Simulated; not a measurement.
# Pd wire along [110], 4 atoms a period: bands by functional and under strain, part 2 of 3

Wanted: the relaxed geometry and the bands of the Pd wire along [110], 4 atoms a period.

DFT PBE, plane waves, PAW; relaxation of a wire's period (the session's first sound run).

So far. Step 2 (The relaxed wire): The cell's length comes to 2.604 Å with no moment.

## 3. The wire at its relaxed period

This step: DFT PBE, plane waves, PAW; channels and complex bands of a perfect wire.

At the relaxed period the Bloch states of the perfect wire are found at each energy: those that move forward count the open channels, and those that decay describe how a disturbance dies away inside the wire itself. An energy step of 0.035 eV is under the 0.039 eV that the program asks for its thermal average at 300 K.

Contents of input.yaml:

```yaml
crystal:
  lattice:
    - [10.74, 0.0, 0.0]
    - [0.0, 9.586, 0.0]
    - [0.0, 0.0, 2.6037098923]
  atoms:
    - { symbol: Pd, position: [0.316966677, 0.5, 0.0] }
    - { symbol: Pd, position: [0.683033323, 0.5, 0.0] }
    - { symbol: Pd, position: [0.5, 0.356500921, 0.5] }
    - { symbol: Pd, position: [0.5, 0.643499079, 0.5] }
kpoints:
  mp_grid: { grid: [1, 1, 31] }
  band_path: { path: ["Γ", Z], npoints: 50 }
scf:
  occupations: { method: fermi_dirac, width: 0.05 }
hamiltonian:
  xc: pbe
output:
  transmission:
    e_range: [-2, 2]
    de: 0.035
    kmesh: [1, 1]
    reduced_basis: true
    leads: [[0, 0]]
  dos: { e_range: [-5, 4] }
  write_potential: true
  write_density: true
  volumetric_format: npy
  elf: true
```

The run is started by

```sh
$ dft run input.yaml --threads 8 --pin off --max-ram 16384MiB --backend cpu --events-out ev --progress --plain --runs-dir out
```

Numbers of over 12 decimals in the logs are rounded to 6 here.

The program printed:

```text
[...]
Crystal: 4 atoms, lattice volume = 268.061 Å³
Basis set: ecut = 420 eV, 5271 PW (Γ)
Bands: 44, of which v1, the nominal top of the filled ones, is band 36 counted from 1 (35 counted from 0)
Symmetry: 8 space group operations
[...]
k-points: 16 of 31
[...]
SCF iter   1: F=—  HF=-27886.905153 eV  |F-HF|=—  |Δ(HF+E_count)|=         —  Δρ=7.61e-3  dr2=9.92e-2  ethr=1.77e-3  ⟨swp⟩=7.1  Hψ=3092  notcnv=0  defer=7
[...]
SCF iter   9: F=-27886.896855 eV  HF=-27886.896855 eV  |F-HF|=1.93e-9  |Δ(HF+E_count)|=   4.17e-8  Δρ=2.03e-6  dr2=1.42e-8  ethr=1.39e-10  ⟨swp⟩=10.1  Hψ=1957  notcnv=0
SCF 1 converged in 9 iterations: F = -27886.896855 eV  dr2 = 1.42e-8
[...]
NSCF: frozen V_eff on 51 k-points
transmission: 4 of 24 steps passed
transmission: 8 of 24 steps passed
[...]
transmission: 24 of 24 steps passed
WARN: The output density's exchange-correlation potential varies sharply where the density is thin. Do not read a vacuum level from v_tot or v_xc, or from such a field of the output density. On a cell that repeats whose density bears no net charge and no dipole along the vacuum's axis use v_es (v_loc + v_h of the components); under efield.dipole_correction with no amplitude use v_es + v_field, which holds any externa [...]
SCF converged after 9 iterations
Free energy (F): -27886.896855 eV
[...]
Internal energy: -27886.835617 eV  (E = F + TS)
E sigma→0 (E₀):  -27886.866236 eV
Entropy (-TS):   -0.061238 eV (-15.309 meV/atom)
Fermi energy:    0.620880 eV
[...]
--- Band table (eV; the first three rows and the last of 16) ---
  k-point 0: bands = [... 32 lower, 0.0760, 0.4002, 0.6105, 0.6958, 0.8460, 0.8595, 0.9573, 2.2046, ... 4 higher]
  k-point 1: bands = [... 32 lower, 0.0819, 0.4411, 0.5879, 0.6441, 0.8024, 0.8170, 1.0084, 2.2538, ... 4 higher]
  k-point 2: bands = [... 32 lower, 0.0847, 0.5127, 0.5284, 0.5442, 0.6588, 0.7429, 1.1402, 2.3833, ... 4 higher]
  k-point 15: bands = [... 32 lower, 0.3110, 0.3507, 0.8733, 0.9170, 3.9678, 4.7756, 4.8512, 5.7585, ... 4 higher]
--- Transmission ---
  basis      : 899 plane waves across, 4 finite elements along
  points     : 1, standing for a mesh of 1 x 1
  filling    : by the input's occupations and mesh, since the crystals that have channels conduct as metals do. If one of these is a semiconductor, that mesh has misplaced its level
  energies   : 115 from -2.000000 to 1.990000 eV about the Fermi level, 0.035000 eV apart; the leads are filled to 0.000000 eV, and channels, transmission and decay are at -0.005000 eV
  crystal 0  : Pd4, at the sites [0, 0], period 2.6037 Å: whole cells are its period
    offset         : up to 0.0000 Å between an atom of the period and one for which it stands
    filled         : 12.4 meV over the level at which it is neutral
    channels       : 5.000000e0 a spin
    conductance    : 4.5226e14 S/m² at 300 K; may be off by some 0.1 % by where its bands' edges are placed, 5.6 % from the distance to neutral
```

Run time: 98 s. Hardware: 8 threads of Arm Neoverse V2, shared host; peak memory 2.5 GiB.

This step gave:

```yaml
energy_at_zero_smearing: -27886.8662 eV
channels_at_the_energy_nearest_the_fermi_level_one_spin: 5
conductance_of_the_lead_as_this_run_defines_it: 6.009 G₀
band_gap: 0 eV
```

Open channels of the lead, one spin against energy, zero at the Fermi level:

| energy (eV) | open channels of the lead, one spin |
| --- | --- |
| -2.000 | 5 |
| -1.895 | 7 |
| -1.790 | 6 |
| -1.685 | 8 |
| -1.615 | 8 |
| -1.510 | 8 |
| -1.405 | 9 |
| -1.300 | 9 |
| -1.195 | 7 |
| -1.090 | 6 |
| -0.985 | 8 |
| -0.915 | 9 |
| -0.810 | 8 |
| -0.705 | 7 |
| -0.600 | 4 |
| -0.495 | 4 |
| -0.390 | 5 |
| -0.285 | 6 |
| -0.215 | 10 |
| -0.110 | 8 |
| -0.005 | 5 |
| 0.100 | 6 |
| 0.205 | 6 |
| 0.310 | 2 |
| 0.415 | 3 |
| 0.485 | 3 |
| 0.590 | 3 |
| 0.695 | 3 |
| 0.800 | 3 |
| 0.905 | 3 |
| 1.010 | 3 |
| 1.115 | 3 |
| 1.185 | 3 |
| 1.290 | 3 |
| 1.395 | 3 |
| 1.500 | 3 |
| 1.605 | 4 |
| 1.710 | 4 |
| 1.815 | 4 |
| 1.885 | 4 |

The slowest values at each energy, most degenerate partners merged, listed up to 1.5 1/Å. The Im kz of the slowest decaying states by energy, zero at the Fermi level:

| energy (eV) | decay 1 (Å⁻¹) | decay 2 (Å⁻¹) | decay 3 (Å⁻¹) | decay 4 (Å⁻¹) |
| --- | --- | --- | --- | --- |
| -2.000 | 0.0308 | 0.113 | 0.319 | 0.326 |
| -1.790 | 0.0875 | 0.196 | 0.315 | 0.316 |
| -1.615 | 0.248 | 0.297 | 0.298 | 0.308 |
| -1.405 | 0.230 | 0.256 | 0.260 | 0.272 |
| -1.195 | 0.0865 | 0.0991 | 0.176 | 0.178 |
| -0.985 | 0.0132 | 0.0774 | 0.113 | 0.129 |
| -0.810 | 0.0746 | 0.120 | 0.149 | 0.192 |
| -0.600 | 0.0244 | 0.0902 | 0.120 | 0.163 |
| -0.390 | 0.118 | 0.141 | 0.167 | 0.181 |
| -0.215 | 0.186 | 0.262 | 0.359 | 0.471 |
| -0.005 | 0.0227 | 0.0387 | 0.178 | 0.326 |
| 0.205 | 0.112 | 0.114 | 0.241 | 0.364 |
| 0.415 | 0.125 | 0.132 | 0.165 | 0.168 |
| 0.590 | 0.166 | 0.190 | 0.211 | 0.236 |
| 0.800 | 0.193 | 0.201 | 0.277 | 0.278 |
| 1.010 | 0.197 | 0.208 | 0.306 | 0.330 |
| 1.185 | 0.181 | 0.214 | 0.323 | 0.370 |
| 1.395 | 0.138 | 0.213 | 0.337 | 0.358 |
| 1.605 | 0.205 | 0.321 | 0.346 | 0.453 |
| 1.815 | 0.188 | 0.280 | 0.351 | 0.491 |

The electronic bands at the labelled points (eV, zero at the Fermi level):

| point | band 34 | band 35 | band 36 | band 37 | band 38 | band 39 | band 40 | band 41 |
| --- | --- | --- | --- | --- | --- | --- | --- | --- |
| Γ | -0.22 | -0.01 | 0.07 | 0.23 | 0.24 | 0.34 | 1.58 | 2.42 |
| halfway | -0.58 | -0.41 | -0.29 | -0.16 | 1.17 | 1.90 | 3.21 | 4.40 |
| Z | -0.27 | 0.26 | 0.31 | 3.57 | 4.03 | 4.20 | 5.20 | 7.27 |

ELF in the ca plane at fractional y = 0.500, with atoms of Pd within 0.2 Å of it. It is the smooth field of the valence electrons, not physical close to the nuclei.

Ten even steps from '0' (0.00) to '9' (0.53), each cell a mean:
```
00000000000000
00000000000000
00000000000000
11111111111111
33333333333333
88764444444678
89997544457999
56898543458986
99986433346899
66543333333456
33333333333333
22233333333322
33333333333333
43333333333333
88764333334678
78997433347998
56998544458996
99986444446899
55543333333455
22222222222222
11111111111111
00000000000000
00000000000000
00000000000000
```
Columns run along c (2.6 Å), rows up along a (10.7 Å). Atoms in or near the plane, at fractional coordinates: Pd at (0.00, 0.32), Pd at (0.00, 0.68).

Valence density in the ca plane at fractional y = 0.500, with atoms of Pd within 0.2 Å of it. It is the smooth field of the valence electrons, not physical close to the nuclei.

Ten even steps from '0' (0 e/Å³) to '9' (14 e/Å³), each cell a mean:
```
00000000000000
00000000000000
00000000000000
00000000000000
00000000000000
11000000000001
76521000001256
99741000001479
55320000000235
00000000000000
00000000000000
00000000000000
00000000000000
00000000000000
22100000000012
87631000001367
99741000001479
44210000000124
00000000000000
00000000000000
00000000000000
00000000000000
00000000000000
00000000000000
```
Columns run along c (2.6 Å), rows up along a (10.7 Å). Atoms in or near the plane, at fractional coordinates: Pd at (0.00, 0.32), Pd at (0.00, 0.68).

Electrostatic potential energy in the ca plane at fractional y = 0.500, with atoms of Pd within 0.2 Å of it. With pseudopotentials it is smooth inside the atoms' cores, unlike the true potential.

Ten even steps from '0' (-61 eV) to '9' (5 eV), each cell a mean:
```
99999999999999
99999999999999
99999999999999
99999999999999
99999999999999
66678999998766
01246899986421
00024789874200
12346899986432
77889999999887
99999999999999
99999999999999
99999999999999
99999999999999
45678999998765
00135789875310
00024789874200
23457899987543
88889999999888
99999999999999
99999999999999
99999999999999
99999999999999
99999999999999
```
Columns run along c (2.6 Å; values clipped at the 3rd and 97th percentile), rows up along a (10.7 Å). Atoms in or near the plane, at fractional coordinates: Pd at (0.00, 0.32), Pd at (0.00, 0.68).

By hand: the program gives 4.5226 × 10^14 S/m² over the cell's cross-section of 102.95 Å² = 1.030 × 10^-18 m², so one cell conducts 4.656 × 10^-4 S. Divided by G0 = 2e²/h = 7.748 × 10^-5 S this is 6.01 G0, a resistance of 2.15 kΩ.

At the computed energy nearest the Fermi level there are 5 channels a spin, and the thermal average gives 6.01 G₀.

## 4. Levels at the same atoms, level LDA, cutoff 420 eV

This step: DFT LDA, plane waves, PAW; bands of a perfect wire at the PBE geometry.

The atoms stay at the PBE geometry and the functional changes. At fixed atoms LDA and the gradient-corrected functionals usually give like bands; this run checks that. Against the first PBE run of this kind, the mesh along the wire has 24 points against 31.

input.yaml, the sections that differ from step 3:

```yaml
kpoints:
  mp_grid: { grid: [1, 1, 24] }
  band_path: { path: ["Γ", Z], npoints: 50 }
hamiltonian:
  xc: lda
# crystal, scf: as in step 3
# output: removed
```

The program printed:

```text
[...]
Crystal: 4 atoms, lattice volume = 268.061 Å³
Basis set: ecut = 420 eV, 5271 PW (Γ)
Bands: 44, of which v1, the nominal top of the filled ones, is band 36 counted from 1 (35 counted from 0)
Symmetry: 8 space group operations
[...]
k-points: 13 of 24
[...]
SCF iter   1: F=—  HF=-27372.175380 eV  |F-HF|=—  |Δ(HF+E_count)|=         —  Δρ=1.14e-2  dr2=3.10e-1  ethr=1.77e-3  ⟨swp⟩=7.6  Hψ=2628  notcnv=0  defer=7
[...]
SCF iter   9: F=-27372.118491 eV  HF=-27372.118491 eV  |F-HF|=1.38e-8  |Δ(HF+E_count)|=   3.26e-7  Δρ=3.36e-6  dr2=2.80e-8  ethr=1.39e-10  ⟨swp⟩=10.9  Hψ=1803  notcnv=0
SCF 1 converged in 9 iterations: F = -27372.118491 eV  dr2 = 2.80e-8
[...]
SCF converged after 9 iterations
Free energy (F): -27372.118491 eV
[...]
Internal energy: -27372.051198 eV  (E = F + TS)
E sigma→0 (E₀):  -27372.084844 eV
Entropy (-TS):   -0.067293 eV (-16.823 meV/atom)
Fermi energy:    0.235209 eV
[...]
--- Band table (eV; the first three rows and the last of 13) ---
  k-point 0: bands = [... 32 lower, -0.3002, -0.0078, 0.2418, 0.3245, 0.4701, 0.4856, 0.5348, 1.8355, ... 4 higher]
  k-point 1: bands = [... 32 lower, -0.2936, 0.0589, 0.2042, 0.2398, 0.3910, 0.4214, 0.6199, 1.9153, ... 4 higher]
  k-point 2: bands = [... 32 lower, -0.2990, 0.0435, 0.1129, 0.1805, 0.2032, 0.3184, 0.8228, 2.1134, ... 4 higher]
  k-point 12: bands = [... 32 lower, -0.0590, -0.0314, 0.4965, 0.5374, 3.7464, 4.2045, 4.3667, 5.3690, ... 4 higher]
```

The job ended after 2.9 s (8 threads; peak memory 0.78 GiB; 21 s of CPU time).

This step gave:

```
energy at zero smearing : -27372.0848 eV
```

The electronic bands at the labelled points (eV, zero at the Fermi level):

| point | band 34 | band 35 | band 36 | band 37 | band 38 | band 39 | band 40 | band 41 |
| --- | --- | --- | --- | --- | --- | --- | --- | --- |
| Γ | -0.24 | 0.01 | 0.09 | 0.23 | 0.25 | 0.30 | 1.60 | 2.40 |
| halfway | -0.56 | -0.41 | -0.28 | -0.16 | 1.12 | 1.86 | 3.21 | 4.54 |
| Z | -0.27 | 0.26 | 0.30 | 3.51 | 3.97 | 4.13 | 5.13 | 7.28 |

Bands cross the Fermi level, as under PBE at the relaxed period.

## 5. Another level of theory, level PBEsol, cutoff 420 eV

This step: DFT PBEsol, plane waves, PAW; bands of a perfect wire at the PBE geometry.

The atoms stay at the PBE geometry and the functional changes. At fixed atoms LDA and the gradient-corrected functionals usually give like bands; this run checks that. Against the first PBE run of this kind, the mesh along the wire has 24 points against 31.

Changes to input.yaml since step 4:

```diff
@@ -16,2 +16,2 @@
 hamiltonian:
-  xc: lda
+  xc: pbesol
```

The program printed:

```text
[...]
Crystal: 4 atoms, lattice volume = 268.061 Å³
Basis set: ecut = 420 eV, 5271 PW (Γ)
Bands: 44, of which v1, the nominal top of the filled ones, is band 36 counted from 1 (35 counted from 0)
Symmetry: 8 space group operations
[...]
k-points: 13 of 24
[...]
--- Band table (eV; the first three rows and the last of 13) ---
  k-point 0: bands = [... 32 lower, -0.0284, 0.2828, 0.5102, 0.5941, 0.7421, 0.7572, 0.8419, 2.1329, ... 4 higher]
  k-point 1: bands = [... 32 lower, -0.0209, 0.3494, 0.4729, 0.5102, 0.6630, 0.6942, 0.9254, 2.2129, ... 4 higher]
  k-point 2: bands = [... 32 lower, -0.0256, 0.3153, 0.3817, 0.4534, 0.4855, 0.6009, 1.1268, 2.4120, ... 4 higher]
  k-point 12: bands = [... 32 lower, 0.2079, 0.2401, 0.7755, 0.8174, 4.0233, 4.4893, 4.6477, 5.6567, ... 4 higher]
[key lines of the parts left out:]
SCF converged after 9 iterations
Free energy (F): -27621.053803 eV
Fermi energy:    0.510112 eV
```

Wall time 2.9 s (8 threads); peak memory 0.79 GiB; 21 s of CPU time.

Bands cross the Fermi level, as under PBE at the relaxed period.

## 6. Levels at the same atoms, level r2SCAN, cutoff 500 eV

This step: DFT r2SCAN, plane waves, PAW; bands of a perfect wire at the PBE geometry.

The atoms stay at the PBE geometry and the functional changes. r2SCAN also reads the kinetic-energy density; it often gives larger moments and wider gaps than PBE, at a higher cost. Against the first PBE run of this kind, the cutoff is 500 eV against 420 and the mesh along the wire has 24 points against 31.

Changes to input.yaml since step 5:

```diff
@@ -16,2 +16,2 @@
 hamiltonian:
-  xc: pbesol
+  xc: r2scan
```

The program printed:

```text
[...]
Crystal: 4 atoms, lattice volume = 268.061 Å³
Basis set: ecut = 500 eV, 6821 PW (Γ), exchange–correlation on 320×288×80 points (64 copies of the dense FFT grid, shifted against one another)
Bands: 44, of which v1, the nominal top of the filled ones, is band 36 counted from 1 (35 counted from 0)
Symmetry: 8 space group operations
[...]
k-points: 13 of 24
[...]
--- Band table (eV; the first three rows and the last of 13) ---
  k-point 0: bands = [... 32 lower, 0.0065, 0.4530, 0.5483, 0.6429, 0.8205, 0.8334, 1.0730, 2.3698, ... 4 higher]
  k-point 1: bands = [... 32 lower, 0.0227, 0.5123, 0.5182, 0.5626, 0.7425, 0.7762, 1.1522, 2.4483, ... 4 higher]
  k-point 2: bands = [... 32 lower, 0.0247, 0.3720, 0.4222, 0.5364, 0.5916, 0.7529, 1.3519, 2.6480, ... 4 higher]
  k-point 12: bands = [... 32 lower, 0.2424, 0.3087, 0.8875, 0.9389, 4.4568, 4.9164, 5.1171, 6.1206, ... 4 higher]
[key lines of the parts left out:]
SCF converged after 9 iterations
Free energy (F): -27937.840031 eV
Fermi energy:    0.604666 eV
```

Run time: 5.9 s. Hardware: 8 threads; peak memory 1.3 GiB.

Bands cross the Fermi level, as under PBE at the relaxed period.

## 7. Two-component spinors

This step: DFT PBE, plane waves, fully relativistic PAW; bands of a perfect wire with spin-orbit coupling.

Spin-orbit coupling mixes the spins and splits bands that cross or touch without it, so it can open or close channels. Fully relativistic datasets take the place of the scalar ones. Against the first PBE run of this kind, the mesh along the wire has 20 points against 31.

Changes to input.yaml since step 6:

```diff
@@ -11,3 +11,3 @@
 kpoints:
-  mp_grid: { grid: [1, 1, 24] }
+  mp_grid: { grid: [1, 1, 20] }
   band_path: { path: ["Γ", Z], npoints: 50 }
@@ -16,2 +16,6 @@
 hamiltonian:
-  xc: r2scan
+  xc: pbe
+  pseudopotentials: { kind: paw_fr }
+magnetization:
+  noncollinear: true
+  spin_orbit: true
```

The program printed:

```text
[...]
non-collinear run that drives no moment, with spin-orbit: no starting moment large enough to seed its density (crystal.atoms[].spin), no starting occupations that ask for one, no magnetisation constraint and no magnetic field, so the semilocal B_xc is pinned to zero
Crystal: 4 atoms, lattice volume = 268.061 Å³
Basis set: ecut = 420 eV, 5271 PW (Γ)
Bands: 88, of which v1, the nominal top of the filled ones, is band 72 counted from 1 (71 counted from 0)
Symmetry: 8 space group operations + 8 with time reversal
[...]
k-points: 11 of 20
Projection manifold: j_resolved (fully-relativistic pseudo-atomic orbitals)
[...]
SCF iter   1: F=—  HF=-27898.652992 eV  |F-HF|=—  |Δ(HF+E_count)|=         —  Δρ=7.48e-2  dr2=1.77e1  dr2_m=0.00e0 (ungated)  ethr=3.10e-3  |M|=0.00e0 ∫|m|=0.00e0 μB  |m|>n=0.0e0 m-floor=0.0e0 τ_xc=0.0e0  β_m=1.00  ⟨swp⟩=11.0  Hψ=2983  notcnv=0  defer=20
[...]
spin=Noncollinear: LDOS preconditioning applied to the charge; magnetization (m_x, m_y, m_z) channels mix plain (no charge-response kernel on spin).
SCF iter   2: F=—  HF=-27899.305749 eV  |F-HF|=—  |Δ(HF+E_count)|=   6.53e-1  Δρ=7.94e-2  dr2=1.55e1  dr2_m=0.00e0 (ungated)  ethr=3.10e-3  |M|=0.00e0 ∫|m|=0.00e0 μB  |m|>n=0.0e0 m-floor=0.0e0 τ_xc=0.0e0  β_m=0.59  ⟨swp⟩=3.8  Hψ=1314  notcnv=0  defer=56
[...]
SCF iter   9: F=-27895.179183 eV  HF=-27895.179183 eV  |F-HF|=3.82e-8  |Δ(HF+E_count)|=   7.49e-7  Δρ=7.06e-6  dr2=8.71e-8  dr2_m=0.00e0 (ungated)  ethr=1.39e-10  |M|=0.00e0 ∫|m|=0.00e0 μB  |m|>n=0.0e0 m-floor=0.0e0 τ_xc=0.0e0  ⟨swp⟩=12.4  Hψ=2124  notcnv=0
SCF 1 converged in 9 iterations: F = -27895.179183 eV  dr2 = 8.71e-8
[...]
SCF converged after 9 iterations
Magnetization: |M| = 0.0000 μB,  M = (+0.0000, +0.0000, +0.0000) μB
Absolute magnetization: 0.0000 μB (∫|m|)
  site 0: m = (+0.0000, +0.0000, +0.0000) μB, |m| = 0.0000 μB  (R = 1.07 Å)
  site 1: m = (+0.0000, +0.0000, +0.0000) μB, |m| = 0.0000 μB  (R = 1.07 Å)
  site 2: m = (+0.0000, +0.0000, +0.0000) μB, |m| = 0.0000 μB  (R = 1.07 Å)
  site 3: m = (+0.0000, +0.0000, +0.0000) μB, |m| = 0.0000 μB  (R = 1.07 Å)
Free energy (F): -27895.179183 eV
[...]
Internal energy: -27895.122403 eV  (E = F + TS)
E sigma→0 (E₀):  -27895.150793 eV
Entropy (-TS):   -0.056781 eV (-14.195 meV/atom)
Fermi energy:    0.647881 eV
[...]
--- Band table (eV; the first three rows and the last of 11) ---
  k-point 0: bands = [... 68 lower, 0.5756, 0.5756, 0.7256, 0.7256, 0.8708, 0.8708, 0.9050, 0.9050, ... 12 higher]
  k-point 1: bands = [... 68 lower, 0.5245, 0.5245, 0.6419, 0.6419, 0.7435, 0.7435, 0.8454, 0.8454, ... 12 higher]
  k-point 2: bands = [... 68 lower, 0.4191, 0.4191, 0.4880, 0.4880, 0.6196, 0.6196, 0.7849, 0.7849, ... 12 higher]
  k-point 10: bands = [... 68 lower, 0.8891, 0.8891, 0.9486, 0.9486, 4.1740, 4.1740, 4.6377, 4.6377, ... 12 higher]
```

Wall time 36 s (8 threads); peak memory 2.7 GiB.

This step gave:

- energy at zero smearing: -27895.1508 eV

The electronic bands at the labelled points (eV, zero at the Fermi level):

| point | band 69 | band 70 | band 71 | band 72 | band 73 | band 74 | band 75 | band 76 |
| --- | --- | --- | --- | --- | --- | --- | --- | --- |
| Γ | -0.07 | -0.07 | 0.08 | 0.08 | 0.22 | 0.22 | 0.26 | 0.26 |
| halfway | -0.44 | -0.44 | -0.29 | -0.29 | -0.17 | -0.17 | 1.14 | 1.14 |
| Z | 0.24 | 0.24 | 0.30 | 0.30 | 3.53 | 3.53 | 3.99 | 3.99 |

Bands cross the Fermi level, as under PBE at the relaxed period, with no moment.

(Continued in part 3 of 3.)

[Logs are printed without paths, hosts, clocks, repeated set-up lines and the standing remarks that a program may print on its own settings, such as how far it seeks lower states.]

[Hosts, paths, dates, database ids (printed as entryN), source tags and the programs' standing remarks are cut or masked in the printed files.]
